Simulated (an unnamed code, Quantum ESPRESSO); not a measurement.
# STM maps of InP(110), 5 layers, part 5 of 5

Aim: filled- and empty-state images of InP(110), 5 layers in the Tersoff-Hamann picture.

Quantum ESPRESSO 7.5; plane-wave DFT, PBE, GBRV ultrasoft pseudopotentials; geometry and cross-check by the unnamed code with PAW datasets.

So far. Step 2 (Geometry from the unnamed code): The relaxation lowers the energy by 119 meV an atom. Held were the atoms numbered 5 and 6; the forces quoted are those on the free ones. Step 4 (Electrostatic potential): The vacuum is flat to 0.1 meV/Å, so its level is well defined. Inside the slab the curve depends on the local part of the pseudopotentials; only the vacuum level has a meaning of its own.

### Step 11. SCF with pw.x, with K_POINTS = [1, 1, 1]

Another try, with an input changed as a hurried user might.

Input file scf.bad.in:

```
&control
  prefix = 'scf.bad'
  outdir = './out'
  pseudo_dir = './pseudo'
  calculation = 'scf'
  tprnfor = .true.
/
&system
  ibrav = 0
  nat = 10
  ntyp = 2
  ecutwfc = 40
  ecutrho = 200
  occupations = 'smearing'
  smearing = 'gaussian'
  degauss = 0.01
/
&electrons
  conv_thr = 1e-07
  mixing_beta = 0.4
  electron_maxstep = 50
  mixing_mode = 'local-TF'
/
ATOMIC_SPECIES
  In  114.8180  in_pbe_v1.4.uspp.F.UPF
  P   30.9738  p_pbe_v1.5.uspp.F.UPF
CELL_PARAMETERS angstrom
  5.96000000000000 0.00000000000000 0.00000000000000
  0.00000000000000 4.21435641590000 0.00000000000000
  0.00000000000000 0.00000000000000 24.42871283170000
ATOMIC_POSITIONS crystal
  In  0.065443064415 0.000000000000 0.345447476019
  P   0.275974423654 0.500000000000 0.318594108099
  In  0.492997827597 0.500000000000 0.410804822619
  P   0.743919781131 -0.000000000000 0.414188789295
  In  0.000000000000 0.000000000000 0.500000000000
  P   0.250000000000 0.500000000000 0.500000000000
  In  0.492997827597 0.500000000000 0.589195177381
  P   0.743919781131 0.000000000000 0.585811210705
  In  0.065443064415 -0.000000000000 0.654552523981
  P   0.275974423654 0.500000000000 0.681405891901
K_POINTS automatic
  1 1 1 0 0 0
```

Run with:

```
OMP_NUM_THREADS=1 mpirun -n 4 pw.x -nk 1 -in scf.bad.in > scf.bad.out
```

Output:

```text
[banner, memory and clock lines left out]
Program PWSCF v.7.5 starts
[citation notice left out]

[...]
Message from routine setup:
[...]
bravais-lattice index     =            0
     lattice parameter (alat)  =      11.2628  a.u.
     unit-cell volume          =    4140.7090 (a.u.)^3
     number of atoms/cell      =           10
     number of atomic types    =            2
     number of electrons       =        90.00
     number of Kohn-Sham states=           54
     kinetic-energy cutoff     =      40.0000  Ry
     charge density cutoff     =     200.0000  Ry
     scf convergence threshold =      1.0E-07
     mixing beta               =       0.4000
     number of iterations used =            8  local-TF  mixing
     Exchange-correlation=  SLA  PW   PBX  PBC
                           (   1   4   3   4   0   0   0)

[...]
PseudoPot. # 1 for In read from file:
     ./pseudo/in_pbe_v1.4.uspp.F.UPF
     Pseudo is Ultrasoft + core correction, Zval = 13.0
     Generated by new atomic code, or converted to UPF format
     Using radial grid of  889 points,  6 beta functions with:
                l(1) =   0
                l(2) =   0
                l(3) =   1
                l(4) =   1
                l(5) =   2
                l(6) =   2
     Q(r) pseudized with  6 coefficients,  rinner =    1.400   1.400   1.400
                                                       1.400   1.400

     PseudoPot. # 2 for P  read from file:
     ./pseudo/p_pbe_v1.5.uspp.F.UPF
     Pseudo is Ultrasoft + core correction, Zval =  5.0
     Generated by new atomic code, or converted to UPF format
     Using radial grid of  903 points,  6 beta functions with:
                l(1) =   0
                l(2) =   0
                l(3) =   1
                l(4) =   1
                l(5) =   2
                l(6) =   2
     Q(r) pseudized with  8 coefficients,  rinner =    1.300   1.300   1.300
                                                       1.300   1.300

     atomic species   valence    mass     pseudopotential
     In               13.00   114.81800     In( 1.00)
     P                 5.00    30.97380     P ( 1.00)

      4 Sym. Ops. (no inversion) found

[...]
number of k points=     1  Gaussian smearing, width (Ry)=  0.0100
[...]
Dense  grid:   197543 G-vectors     FFT dimensions: (  54,  36, 216)

     Smooth grid:   141393 G-vectors     FFT dimensions: (  45,  36, 192)

     Initial potential from superposition of free atoms

     starting charge      82.4992, renormalised to      90.0000

     negative rho (up, down):  6.833E-04 0.000E+00
     Starting wfcs are   65 randomized atomic wfcs

     Self-consistent Calculation

     iteration #  1     ecut=    40.00 Ry     beta= 0.40
     Davidson diagonalization with overlap
     ethr =  1.00E-02,  avg # of iterations =  3.0

     negative rho (up, down):  9.130E-03 0.000E+00

     total energy              =    -745.57761511 Ry
     estimated scf accuracy    <      12.60159802 Ry

     iteration #  2     ecut=    40.00 Ry     beta= 0.40
[...]
negative rho (up, down):  4.670E-02 0.000E+00

[...]
total energy              =    -743.40353216 Ry
     estimated scf accuracy    <       4.90756338 Ry

     iteration #  3     ecut=    40.00 Ry     beta= 0.40
[...]
negative rho (up, down):  6.475E-02 0.000E+00

[...]
total energy              =    -744.25701763 Ry
     estimated scf accuracy    <       0.21471775 Ry

     iteration #  4     ecut=    40.00 Ry     beta= 0.40
[...]
negative rho (up, down):  7.279E-02 0.000E+00

[...]
total energy              =    -744.27486926 Ry
     estimated scf accuracy    <       0.05907678 Ry

     iteration #  5     ecut=    40.00 Ry     beta= 0.40
[...]
negative rho (up, down):  6.835E-02 0.000E+00

[...]
total energy              =    -744.28191764 Ry
     estimated scf accuracy    <       0.01765253 Ry

     iteration #  6     ecut=    40.00 Ry     beta= 0.40
[...]
negative rho (up, down):  5.750E-02 0.000E+00

[...]
total energy              =    -744.28096198 Ry
     estimated scf accuracy    <       0.00646234 Ry

[...]
iteration # 12     ecut=    40.00 Ry     beta= 0.40
[...]
negative rho (up, down):  3.424E-04 0.000E+00

[...]
total energy              =    -744.27858082 Ry
     estimated scf accuracy    <       0.00000998 Ry

     iteration # 13     ecut=    40.00 Ry     beta= 0.40
[...]
negative rho (up, down):  3.207E-04 0.000E+00

[...]
total energy              =    -744.27858913 Ry
     estimated scf accuracy    <       0.00000160 Ry

     iteration # 14     ecut=    40.00 Ry     beta= 0.40
[...]
negative rho (up, down):  3.293E-04 0.000E+00

[...]
total energy              =    -744.27858909 Ry
     estimated scf accuracy    <       0.00000032 Ry

     iteration # 15     ecut=    40.00 Ry     beta= 0.40
[...]
negative rho (up, down):  3.747E-04 0.000E+00

[...]
End of self-consistent calculation

          k = 0.0000 0.0000 0.0000 ( 17623 PWs)   bands (ev):

   -14.5241 -14.5211 -14.4696 -14.4604 -14.4101 -14.4038 -14.3871 -14.3859
   -14.3853 -14.3595 -14.3584 -14.3580 -14.3203 -14.3143 -14.2897 -14.2631
   -14.2561 -14.2183 -14.2124 -14.1933 -14.1896 -14.1536 -14.1533 -14.1070
   -14.1058 -11.0147 -10.4200  -9.5959  -9.1128  -8.9601  -5.6034  -5.0024
    -4.1082  -3.5115  -2.6849  -2.5509  -2.0839  -2.0405  -1.6192  -1.5868
    -0.8464  -0.5109  -0.4612  -0.2711   0.0096   0.8337   1.7532   1.7691
     2.1928   2.2633   2.7186   3.2491   3.7502   3.9696

     the Fermi energy is     0.4217 ev

!    total energy              =    -744.27858925 Ry
     estimated scf accuracy    <       0.00000006 Ry
     smearing contrib. (-TS)   =      -0.00000117 Ry
     internal energy E=F+TS    =    -744.27858808 Ry

     The total energy is F=E-TS. E is the sum of the following terms:
     one-electron contribution =   -3337.51618208 Ry
     hartree contribution      =    1707.24364725 Ry
     xc contribution           =    -218.53026812 Ry
     ewald contribution        =    1104.52421486 Ry

     convergence has been achieved in  15 iterations

     negative rho (up, down):  3.747E-04 0.000E+00

     Forces acting on atoms (cartesian axes, Ry/au):

     atom    1 type  1   force =    -0.00967078    0.00000000   -0.00398592
     atom    2 type  2   force =     0.01915681    0.00000000   -0.02644996
     atom    3 type  1   force =    -0.01332120    0.00000000    0.00121975
     atom    4 type  2   force =     0.00255183   -0.00000000   -0.00980027
     atom    5 type  1   force =    -0.01060057    0.00000000    0.00000000
     atom    6 type  2   force =     0.01316725    0.00000000    0.00000000
     atom    7 type  1   force =    -0.01332120    0.00000000   -0.00121975
     atom    8 type  2   force =     0.00255183    0.00000000    0.00980027
     atom    9 type  1   force =    -0.00967078    0.00000000    0.00398592
     atom   10 type  2   force =     0.01915681    0.00000000    0.02644996

     Total force =     0.056575     Total SCF correction =     0.000330

[...]
```

Hardware: 4 MPI ranks of Arm Neoverse V2, shared host.

Residual by cycle:

cycle, log10 residual and a bar from the least value:
```
        1        1.1 ##############################
        2        0.7 #############################
        4       -1.2 ######################
        5       -1.8 ####################
        6       -2.2 ##################
        7       -2.5 #################
        9       -2.9 ################
       10       -3.7 #############
       11       -4.1 ###########
       12       -5.0 ########
       14       -6.5 ###
       15       -7.2
```

The cycle converged. A setting was moved off its sound value on purpose, so this run is a test.

The fault put into the input: the zone centre alone in the plane of the slab (K_POINTS = [1, 1, 1]).

Beside the run it was changed from:

```tsv
quantity	this run	unchanged run	difference
free energy (eV)	-10126.43	-10136.33	9.9
SCF iterations	15	16
```

The free energy moves by +9.9e+02 meV an atom.

### Step 12. What came out

```yaml
corrugation_minus_2_to_0_ev_current_set_at_3p5_a: 1.19 Å
corrugation_0_to_2_ev_current_set_at_2p5_a: 0.93 Å
corrugation_0_to_2_ev_current_set_at_3p5_a: 0.56 Å
corrugation_minus_1_to_0_ev_current_set_at_3p5_a: 1.16 Å
```

In words: The largest range of heights, 1.19 Å, belongs to the window -2 to 0 eV. For filled states (-2 to 0 eV) the brightest point lies 0.1 Å, in the plane, from a top P atom, and the map's contrast (largest over least) is 41. For empty states (0 to 2 eV) the brightest point lies 0.4 Å, in the plane, from a lower In atom (0.7 Å under the top plane), and the map's contrast (largest over least) is 5.1. A free electron at the Fermi level would decay with κ = 0.512 √4.68 = 1.11 1/Å; the first window decays with 1.32 1/Å, as deeper states and momentum along the surface both add to κ. Corrugations from the two codes differ by at most 0.03 Å. The images are Tersoff-Hamann maps for an s-wave tip at heights below those of a real microscope, with no tip-induced band bending. The Fermi level lies inside the gap, where the smearing puts it; windows count from there.

[Logs are printed without paths, hosts, clocks, repeated set-up lines and the standing remarks that a program may print on its own settings, such as how far it seeks lower states.]

[Hosts, paths, dates, database ids (printed as entryN), source tags and the programs' standing remarks are cut or masked in the printed files.]

[Maps of the electrostatic potential energy from the unnamed code leave out the sawtooth potential of an applied field or a dipole correction, so their vacuum need not be flat; planar profiles and work functions include it.]
